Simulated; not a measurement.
# Simulated STM of Cr monolayer on Al(100), started antiferromagnetic, part 5 of 5

What would an STM show on Cr monolayer on Al(100), started antiferromagnetic at several biases?

Plane-wave DFT, PBE, built-in PAW (the session's first sound run).

So far, work function, upper face (eV): step 2 (relaxing the slab, PBE) 4.36; step 3 (band densities for the images, PBE) 4.34; step 4 (another functional: hamiltonian.xc = "rpbe") 4.21; step 5 (another functional: hamiltonian.xc = "r2scan") 4.34.

### Step 7. A changed input: kpoints.mp_grid.grid = [20, 20, 1]

Level of this step: plane-wave DFT, PBE, built-in PAW; Tersoff-Hamann images.

Another changed input: it repeats the earlier run that gave the images with kpoints.mp_grid.grid from [16, 16, 1] to [20, 20, 1]; its output block differs too.

Input file input.yaml:

```yaml
crystal:
  lattice:
    - [4.05, 0.0, 0.0]
    - [0.0, 4.05, 0.0]
    - [0.0, 0.0, 25.1]
  atoms:
    - { symbol: Al, position: [0.0, 0.0, 0.3386454183] }
    - { symbol: Al, position: [0.5, 0.5, 0.3386454183] }
    - { symbol: Al, position: [0.0, 0.5, 0.4193227092] }
    - { symbol: Al, position: [0.5, 0.0, 0.4193227092] }
    - { symbol: Al, position: [0.0, 0.0, 0.5026893476] }
    - { symbol: Al, position: [0.5, 0.5, 0.5026893487] }
    - { symbol: Al, position: [0.0, 0.5, 0.5855016071] }
    - { symbol: Al, position: [0.5, 0.0, 0.5855016071] }
    - { symbol: Cr, position: [0.0, 0.0, 0.6584416632], spin: 3.0 }
    - { symbol: Cr, position: [0.5, 0.5, 0.6584416406], spin: -3.0 }
magnetization:
  spin_polarized: true
kpoints:
  mp_grid: { grid: [20, 20, 1] }
hamiltonian:
  xc: pbe
scf:
  occupations: { method: fermi_dirac, width: 0.05 }
  convergence: { dr2_threshold: 1.0e-09 }
  n_extra_bands: 22
efield:
  axis: 3
  dipole_correction: true
  ramp_position: 0.97
  ramp_width: 0.06
output:
  band_densities: [{ e_range: [-1.0, 0] }, { e_range: [0, 1.0] }]
  write_potential: true
  write_density: true
  volumetric_format: npy
```

Command:

```console
dft run input.yaml --threads 4 --pin off --max-ram 6144MiB --backend cpu --events-out ev --progress --plain --runs-dir out
```

Numbers of over 12 decimals in the logs are rounded to 6 here.

The program printed:

```text
[...]
Crystal: 10 atoms, lattice volume = 411.703 Å³
Basis set: ecut = 420 eV, 8099 PW (Γ)
Bands: 48, of which v1, the nominal top of the filled ones, is band 26 counted from 1 (25 counted from 0)
Symmetry: 8 space group operations
k-points: 66 of 400
[...]
Starting moments: Σ|m| = 6 μB on 2 of 10 sites
[...]
SCF iter   1: F=—  HF=-11054.123647 eV  |F-HF|=—  |Δ(HF+E_count)|=         —  Δρ=2.57e-2 (↑2.57e-2 ↓2.57e-2)  dr2=3.88e1  dr2_m=1.94e-2  M=-0.000 μB ∫|m|=5.805 μB  β_m=0.30  ethr=3.10e-3  p=-0.000 e·Å  D=-8.26e-7 V/Å  ΔV_dip=0.00 eV  dr2_dipole=3.78e0  V_vac-E_F(+/−)=6.36/6.36 eV  ⟨swp⟩=8.4  Hψ=34884  notcnv=0  defer=583
[...]
SCF iter  13: F=-11051.794788 eV  HF=-11051.794788 eV  |F-HF|=1.09e-11  |Δ(HF+E_count)|=   2.39e-9  Δρ=6.57e-8 (↑6.57e-8 ↓6.38e-8)  dr2=3.24e-11  dr2_m=1.22e-11  M=0.000 μB ∫|m|=7.811 μB  ethr=1.54e-12  p=0.002 e·Å  D=9.30e-4 V/Å  ΔV_dip=-0.02 eV  dr2_dipole=1.11e-11  V_vac-E_F(+/−)=4.34/4.36 eV  ⟨swp⟩=17.6  Hψ=43523  notcnv=0
SCF 1 converged in 13 iterations: F = -11051.794788 eV  dr2 = 3.24e-11
[...]
SCF converged after 13 iterations
Magnetization: 0.0000 μB (26.0000 up, 26.0000 down)
Absolute magnetization: 7.8149 μB (∫|ρ↑−ρ↓|, with the PAW one-centre terms)
[...]
Per-site moments (μB) at R_I (Å): [(-0.019116, 1.181310), (0.019116, 1.181310), (-1.7044257621929755e-9, 1.181310), (-1.704425594717919e-9, 1.181310), (0.014069, 1.181310), (-0.014069, 1.181310), (-1.2354939202062778e-8, 1.126090), (-1.2354939393025138e-8, 1.126090), (3.387116, 1.126090), (-3.387115, 1.126090)]
Free energy (F): -11051.794788 eV
[...]
Internal energy: -11051.749512 eV  (E = F + TS)
E sigma→0 (E₀):  -11051.772150 eV
Entropy (-TS):   -0.045276 eV (-4.528 meV/atom)
Fermi energy:    1.052161 eV
Dipole field:    D = 0.000927 V/Å  (p = 0.002110 e·Å, saw-weighted, corrected)
Work function:   Φ+ = 4.3363 eV   Φ− = 4.3596 eV
[...]
--- Band table (eV; the first three rows and the last of 132) ---
  k-point 0 ↑: bands = [... 22 lower, 0.2482, 0.2482, 0.2926, 1.1207, 1.4543, 1.6534, 1.6534, 2.4527, ... 18 higher]
  k-point 1 ↑: bands = [... 22 lower, 0.2620, 0.3071, 0.5608, 1.1833, 1.4733, 1.6611, 1.7096, 2.5230, ... 18 higher]
  k-point 2 ↑: bands = [... 22 lower, 0.3032, 0.3673, 0.8694, 1.3067, 1.4558, 1.6837, 2.2471, 2.4844, ... 18 higher]
  k-point 65 ↓: bands = [... 22 lower, -0.3860, -0.3860, -0.0248, 0.0606, 0.3659, 0.3659, 0.8888, 1.8784, ... 18 higher]
--- Band densities, each state counted as filled ---
  window                                       electrons  max residual (eV)  cut levels
  e_range: [-1, 0]                   2.995000 + 2.995000             2.7e-6           0
  e_range: [0, 1]                    2.912500 + 2.912500             4.7e-4           0
```

Run time: 2 min. Hardware: 4 threads of Arm Neoverse V1, shared host; peak memory 2.9 GiB; 8 min of CPU time.

This step gave:

```yaml
energy_at_zero_smearing: -11051.7722 eV
work_function_upper_face: 4.336 eV
work_function_lower_face: 4.360 eV
dipole_along_the_normal: 0.002110 e·Å
decay_constant_at_minus_1_v: 1.108 Å⁻¹
decay_constant_at_plus_1_v: 1.082 Å⁻¹
step_between_the_vacuum_levels: -0.02328 eV
```

Tip height over the top atom over a1 and a2. Constant current at the density 9.261e-04 e/Å^3, sample bias -1 V.

Values in Å, 12 rows by 16 columns, each cell a mean:
```
3.018 3.016 3.012 3.005 2.998 2.991 2.985 2.981 2.980 2.982 2.987 2.994 3.002 3.009 3.014 3.018
3.013 3.011 3.008 3.004 2.999 2.994 2.990 2.987 2.986 2.988 2.991 2.996 3.001 3.006 3.010 3.012
3.003 3.003 3.002 3.001 3.000 2.999 2.997 2.997 2.997 2.997 2.998 2.999 3.000 3.001 3.002 3.003
2.992 2.993 2.995 2.998 3.001 3.003 3.005 3.007 3.007 3.006 3.004 3.002 2.999 2.997 2.994 2.993
2.983 2.985 2.989 2.995 3.001 3.007 3.012 3.015 3.015 3.014 3.010 3.005 2.998 2.992 2.987 2.984
2.979 2.981 2.987 2.994 3.002 3.009 3.015 3.019 3.019 3.017 3.013 3.006 2.998 2.990 2.984 2.980
2.980 2.982 2.987 2.994 3.002 3.009 3.014 3.018 3.018 3.016 3.012 3.005 2.998 2.991 2.985 2.981
2.986 2.988 2.991 2.996 3.001 3.006 3.010 3.012 3.013 3.011 3.008 3.004 2.999 2.994 2.990 2.987
2.997 2.997 2.998 2.999 3.000 3.001 3.002 3.003 3.003 3.003 3.002 3.001 3.000 2.999 2.997 2.997
3.007 3.006 3.004 3.002 2.999 2.997 2.994 2.993 2.992 2.993 2.995 2.998 3.001 3.003 3.005 3.007
3.015 3.014 3.010 3.005 2.998 2.992 2.987 2.984 2.983 2.985 2.989 2.995 3.001 3.007 3.012 3.015
3.019 3.017 3.013 3.006 2.998 2.990 2.984 2.980 2.979 2.981 2.987 2.994 3.002 3.009 3.015 3.019
```
Columns: a1 from 0 to 0.967; rows upwards: a2 from 0 to 0.967.

Tip height over the top atom over a1 and a2. Constant current at the density 9.261e-04 e/Å^3, sample bias -1 V, tip polarisation 0.4 along the up spin.

Ten even steps from '_' (2.95 Å) to '@' (3.08 Å), each cell a mean:
```
@@@@@@@@%%%%##****++==----::::::::::----==++****##%%%%@@@@@@
@@@@@@%%%%####**++++==----::::::::::----==++++**####%%%%@@@@
%%%%%%%%####****++==----::::::::::::::----==++****####%%%%%%
%%########****++====--::::::......::::::--====++****########
####******++++====----::::..........::::----====++++******##
****++++++======--::::::..............::::::--======++++++**
============----::::......__________......::::----==========
====--------::::::......______________......::::::--------==
------::::::::........__________________........::::::::----
::::::::::::........______________________........::::::::::
::::::::::........__________________________........::::::::
::::::::::........__________________________........::::::::
::::::::::::::......______________________......::::::::::::
----------::::::........______________........::::::--------
==========------::::......__________......::::------========
++++++++++====----::::..................::::----====++++++++
**********++++====--::::..............::::--====++++********
########****++++====--::::::......::::::--====++++****######
%%%%%%%%####**++++==----::::::..::::::----==++++**####%%%%%%
@@@@@@%%%%####**++====--::::::::::::::--====++**####%%%%@@@@
@@@@@@@@%%%%##**++++==----::::::::::----==++++**##%%%%@@@@@@
@@@@@@@@%%%%##****++==----::::::::::----==++****##%%%%@@@@@@
```
Columns: a1 from 0 to 0.967; rows upwards: a2 from 0 to 0.967.

Tip height over the top atom over a1 and a2. Constant current at the density 8.812e-04 e/Å^3, sample bias +1 V.

Ten even steps from '_' (2.93 Å) to '@' (3.05 Å), each cell a mean:
```
@@@@@@@@%%%%##**++==--::..__________..::--==++**##%%%%@@@@@@
@@@@@@%%%%####**++==--::......__......::--==++**####%%%%@@@@
%%%%%%%%####****++====--::::::::::::::--====++****####%%%%%%
##########******++++======----------======++++******########
****************++++++++++==========++++++++++**************
++++++++++++++++******************************++++++++++++++
------======++++******##################******++++======----
::::::----====++****####%%%%%%%%%%%%%%####****++====----::::
......::::--==++**####%%%%@@@@@@@@@@%%%%####**++==--::::....
______..::--==++**####%%@@@@@@@@@@@@@@%%####**++==--::..____
______..::--==++**##%%%%@@@@@@@@@@@@@@%%%%##**++==--::..____
______..::--==++**##%%%%@@@@@@@@@@@@@@%%%%##**++==--::..____
__......::--==++**####%%%%@@@@@@@@@@%%%%####**++==--::......
::::::::--====++****####%%%%%%%%%%%%%%####****++====--::::::
------======++++******##################******++++======----
======++++++++++******************************++++++++++====
****************++++++++++++++++++++++++++++++**************
##########******++++======----------======++++******########
%%%%%%%%####****++====----::::::::::----====++****####%%%%%%
@@@@@@%%%%####**++==--::::..........::::--==++**####%%%%@@@@
@@@@@@@@%%####**++==--::..__________..::--==++**####%%@@@@@@
@@@@@@@@%%%%##**++==--::..__________..::--==++**##%%%%@@@@@@
```
Columns: a1 from 0 to 0.967; rows upwards: a2 from 0 to 0.967.

Tip height over the top atom over a1 and a2. Constant current at the density 8.812e-04 e/Å^3, sample bias +1 V, tip polarisation 0.4 along the up spin.

Values in Å, 12 rows by 16 columns, each cell a mean:
```
3.16 3.15 3.13 3.09 3.05 3.01 2.97 2.94 2.93 2.95 2.98 3.03 3.07 3.11 3.14 3.15
3.13 3.12 3.10 3.07 3.04 3.00 2.96 2.93 2.93 2.94 2.97 3.01 3.05 3.09 3.11 3.13
3.08 3.08 3.06 3.04 3.01 2.97 2.94 2.92 2.92 2.93 2.96 2.99 3.02 3.05 3.07 3.08
3.03 3.02 3.01 2.99 2.97 2.95 2.93 2.91 2.91 2.92 2.94 2.96 2.98 3.00 3.01 3.02
2.96 2.96 2.96 2.95 2.94 2.92 2.91 2.90 2.90 2.91 2.92 2.93 2.94 2.95 2.96 2.96
2.93 2.93 2.93 2.92 2.92 2.91 2.90 2.90 2.90 2.90 2.91 2.91 2.92 2.93 2.93 2.93
2.94 2.94 2.94 2.93 2.92 2.91 2.91 2.90 2.90 2.90 2.91 2.92 2.93 2.93 2.94 2.94
2.99 2.98 2.97 2.96 2.95 2.93 2.92 2.91 2.91 2.91 2.92 2.94 2.95 2.97 2.98 2.98
3.05 3.04 3.03 3.01 2.99 2.96 2.93 2.92 2.91 2.93 2.95 2.97 3.00 3.02 3.04 3.05
3.10 3.10 3.08 3.05 3.02 2.98 2.95 2.93 2.92 2.94 2.96 3.00 3.03 3.07 3.09 3.10
3.14 3.14 3.11 3.08 3.04 3.00 2.96 2.93 2.93 2.94 2.98 3.02 3.06 3.10 3.13 3.14
3.16 3.15 3.13 3.10 3.06 3.01 2.97 2.94 2.93 2.95 2.99 3.03 3.08 3.11 3.14 3.16
```
Columns: a1 from 0 to 0.967; rows upwards: a2 from 0 to 0.967.

```csv
quantity,this run,earlier run,difference
"work function, upper face (eV)",4.336,4.341,-0.0048
"work function, lower face (eV)",4.360,4.363,-0.0032
dipole along the normal (e·Å),0.002110,0.001962,1.5e-4
decay constant at -1 V (Å⁻¹),1.108,1.108,2.3e-4
"corrugation at -1 V, setpoint from 3 Å (Å)",0.04204,0.04166,3.7e-4
"corrugation at -1 V, setpoint from 3 Å, polarised tip (Å)",0.1333,0.1355,-0.0022
decay constant at +1 V (Å⁻¹),1.082,1.070,0.012
"corrugation at +1 V, setpoint from 3 Å (Å)",0.1267,0.1270,-3.0e-4
```

What moves beyond 0.01 in its unit (for the dipole 0.5 % and 5e-5 e·Å, for corrugations under 0.1 Å a tenth of their size): dipole along the normal (+0.000148 e·Å) and decay constant at +1 V (+0.0118 Å⁻¹).

### Step 8. Results

```json
{"work function": "4.34 eV", "filled states, sample bias -0.3 V, setpoint the mean density at 3 Å": "corrugation 0.058 Å, highest over Cr", "filled states, sample bias -0.3 V, setpoint the mean density at 5 Å": "corrugation 0.0045 Å, too flat to name a site", "filled states, sample bias -1 V, setpoint the mean density at 3 Å": "corrugation 0.042 Å, highest over Cr", "filled states, sample bias -1 V, setpoint the mean density at 5 Å": "corrugation 0.0011 Å, too flat to name a site", "filled states, sample bias -2 V, setpoint the mean density at 3 Å": "corrugation 0.027 Å, highest over Cr", "filled states, sample bias -2 V, setpoint the mean density at 5 Å": "corrugation 0.0019 Å, too flat to name a site", "empty states, sample bias +0.3 V, setpoint the mean density at 3 Å": "corrugation 0.095 Å, highest over Cr", "empty states, sample bias +0.3 V, setpoint the mean density at 5 Å": "corrugation 0.014 Å, highest over Cr", "empty states, sample bias +1 V, setpoint the mean density at 3 Å": "corrugation 0.13 Å, highest over Cr", "empty states, sample bias +1 V, setpoint the mean density at 5 Å": "corrugation 0.022 Å, highest over Cr", "empty states, sample bias +2 V, setpoint the mean density at 3 Å": "corrugation 0.086 Å, highest over Cr", "empty states, sample bias +2 V, setpoint the mean density at 5 Å": "corrugation 0.0065 Å, too flat to name a site"}
```

**Reading.** The bright spots lie over Cr in the filled states and over Cr in the empty states, with corrugations from 0.0011 to 0.13 Å. Between 3 and 5 Å the density falls as exp(−2κz) with κ from 0.91 to 1.14 Å⁻¹, so the current drops by a factor of 6.2 to 9.7 per ångström. A spin-polarised tip changes the corrugation; over all biases run the largest change is from 0.095 to 0.28 Å. Atoms of opposite moment, alike to a plain tip, then look different. The Tersoff-Hamann model takes an s-wave tip and leaves out forces between tip and sample. The in-plane cell was held at the value typed in, not relaxed. The magnetic order is the one reached from the typed start; other orders were not compared.

[Logs are printed without paths, hosts, clocks, repeated set-up lines and the standing remarks that a program may print on its own settings, such as how far it seeks lower states.]

[Hosts, paths, dates, database ids (printed as entryN), source tags and the programs' standing remarks are cut or masked in the printed files.]
